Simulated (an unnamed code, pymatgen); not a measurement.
## Powder indexing, worked

The list is the powder pattern of one crystalline phase, taken with neutrons of λ = 1.594 Å (absorption by In left out). It contains Pt, In and N. Its calculated density is 17.76 g/cm³.

Simulated with pymatgen: kinematic powder neutron diffraction, constant wavelength, bound coherent scattering lengths of natural elements, Lorentz factor 1/(sin² θ cos θ), nuclear scattering alone; isotropic B of 0.4 Å² (Pt), 0.6 Å² (In) and 0.96 Å² (N). Listed are lines of intensity 0.5 or more between 10° and 85°, the first 28.

| 2θ (°) | I |
| --- | --- |
| 13.312 | 5.3 |
| 23.741 | 12.3 |
| 26.808 | 1.4 |
| 27.314 | 1.2 |
| 33.824 | 6.8 |
| 36.109 | 10.8 |
| 36.498 | 13.4 |
| 40.697 | 12.9 |
| 43.675 | 100.0 |
| 48.585 | 53.7 |
| 50.607 | 1.5 |
| 53.919 | 17.3 |
| 54.769 | 4.9 |
| 55.244 | 6.4 |
| 56.356 | 1.5 |
| 60.957 | 4.1 |
| 62.005 | 7.9 |
| 65.186 | 23.1 |
| 66.370 | 2.2 |
| 70.837 | 4.3 |
| 71.155 | 28.2 |
| 72.774 | 0.8 |
| 76.209 | 1.4 |
| 76.609 | 15.1 |
| 77.554 | 1.0 |
| 80.851 | 24.2 |
| 81.155 | 3.4 |
| 81.549 | 5.1 |

Find the lattice, the cell and the symmetry.

A cell with tetragonal axes accounts for every line: 1/d² = (h² + k²)/a² + l²/c². Least squares over the listed lines gives 1/a² = 0.066611 and 1/c² = 0.021150 Å⁻².

```
2θ (°)  1/d² obs  hkl  1/d² calc
13.312   0.02115  001    0.02115
23.741   0.06661  100    0.06661
26.808   0.08460  002    0.08460
27.314   0.08776  101    0.08776
33.824   0.13322  110    0.13322
36.109   0.15121  102    0.15121
36.498   0.15438  111    0.15437
40.697   0.19036  003    0.19035
43.675   0.21783  112    0.21782
48.585   0.26644  200    0.26645
50.607   0.28759  201    0.28760
53.919   0.32357  113    0.32358
54.769   0.33306  210    0.33306
55.244   0.33841  004    0.33841
56.356   0.35104  202    0.35105
60.957   0.40501  104    0.40502
62.005   0.41766  212    0.41766
65.186   0.45680  203    0.45680
66.370   0.47163  114    0.47163
70.837   0.52876  005    0.52876
71.155   0.53289  220    0.53289
72.774   0.55404  221    0.55404
76.209   0.59950  300    0.59950
76.609   0.60484  204    0.60485
77.554   0.61750  222    0.61749
80.851   0.66198  115    0.66198
81.155   0.66611  310    0.66611
81.549   0.67146  214    0.67146
```

Cell: a = 3.8746 Å, c = 6.8761 Å; volume 103.2 Å³.

In the true structure no condition holds for general hkl: the lattice is primitive. The space group sets no further condition on zones or rows. Absences alone leave P4, P-4, P4/m, P422, P4mm, P-42m, P-4m2 and P4/mmm; intensities must choose among them.

The cell's mass is ρV/1.6605 = 1104 u, which 1 × InPt5N (1104.24 u each) matches.

The structure behind the pattern is InPt5N in P4/mmm (no. 123):

```
site  atom    x    y       z
  1a    Pt    0    0       0
  4i    Pt  1/2    0  0.6990
  1c    In  1/2  1/2       0
  1b     N    0    0     1/2
```

The structure is made up (other elements in a known structure type) and was relaxed with DFT (PBEsol) in that symmetry; it need not be stable.

What the underlying runs cost (InPt5N), all on 4 threads of Arm Neoverse V1, shared host:

| program | run | level | atoms | k-mesh | cutoff | wall time |
| --- | --- | --- | --- | --- | --- | --- |
| pymatgen | neutron powder pattern | – | – | – | – | 1.5 s |
| unnamed code | cell relaxation | PBEsol | 7 | 7×7×4 | 420 eV | 22 s |

[Logs are printed without paths, hosts, clocks, repeated set-up lines and the standing remarks that a program may print on its own settings, such as how far it seeks lower states.]

[A formula made up here can match a known compound.]
